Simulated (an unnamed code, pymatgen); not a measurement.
# What cell gives these lines?

Radiation: neutrons of λ = 1.622 Å. One phase. It contains Ru and S. Its calculated density is 7.05 g/cm³.

Calculated pattern (pymatgen): kinematic powder neutron diffraction, constant wavelength, bound coherent scattering lengths of natural elements, Lorentz factor 1/(sin² θ cos θ), nuclear scattering alone, no thermal factor. Listed are lines of intensity 0.5 or more between 10° and 85°.

```tsv
2θ (°)	I
17.636	0.5
30.795	100.0
35.708	0.7
37.081	74.0
45.268	52.0
47.855	1.0
48.945	64.5
54.760	89.6
58.950	78.5
64.150	29.1
67.107	1.6
67.720	22.8
73.692	22.3
76.223	45.4
76.479	40.8
83.857	1.2
84.675	16.2
```

**Task.** Index the lines, give the cell and say what the absences tell of the space group.

The lines index on hexagonal axes, where 1/d² = 4(h² + hk + k²)/(3a²) + l²/c². Least squares over the listed lines gives 4/(3a²) = 0.035729 and 1/c² = 0.117995 Å⁻².

```
2θ (°)  1/d² obs  hkl  1/d² calc
17.636   0.03573  100    0.03573
30.795   0.10718  110    0.10719
35.708   0.14292  200    0.14291
37.081   0.15372  101    0.15372
45.268   0.22518  111    0.22518
47.855   0.25010  210    0.25010
48.945   0.26091  201    0.26091
54.760   0.32156  300    0.32156
58.950   0.36810  211    0.36810
64.150   0.42874  220    0.42874
67.107   0.46447  310    0.46447
67.720   0.47198  002    0.47198
73.692   0.54674  221    0.54674
76.223   0.57916  112    0.57917
76.479   0.58246  311    0.58247
83.857   0.67885  320    0.67885
84.675   0.68965  401    0.68965
```

Cell: a = 6.1089 Å, c = 2.9112 Å; volume 94.1 Å³.

In the true structure no condition holds for general hkl: the lattice is primitive. The space group sets no further condition on zones or rows. Absences alone leave P3, P-3, P312, P321, P3m1, P31m, P-31m, P-3m1, P6, P-6, P6/m, P622, P6mm, P-6m2, P-62m and P6/mmm; intensities must choose among them. The listed lines don't settle it: they also obey conditions that the true group lacks (for one, 00l: l=2n), since the lines that break them are weak, overlapped or out of range. Groups such as P6_3, P6_3/m and P6_322, each with conditions of its own, can't be excluded from this list.

The cell's mass is ρV/1.6605 = 399 u, which 3 × RuS (133.13 u each) matches.

Structure used (RuS, P-62m (no. 189)):

| site | atom | x | y | z |
| --- | --- | --- | --- | --- |
| 1a | Ru | 0 | 0 | 0 |
| 2d | Ru | 1/3 | 2/3 | 1/2 |
| 3f | S | 0 | 0.3599 | 0 |

A made-up structure: cell and coordinates come from a r2SCAN relaxation of a made-up starting structure.

Measured cost of the runs behind these results (RuS), all on 4 threads of AMD EPYC 7R32 (Zen 2), shared host:

| program | run | level | atoms | k-mesh | cutoff | wall time |
| --- | --- | --- | --- | --- | --- | --- |
| pymatgen | neutron powder pattern | – | – | – | – | 1.6 s |
| unnamed code | cell relaxation | r2SCAN | 6 | 5×5×8 | 500 eV | 33 s |

[Logs are printed without paths, hosts, clocks, repeated set-up lines and the standing remarks that a program may print on its own settings, such as how far it seeks lower states.]

[A formula made up here can match a known compound.]
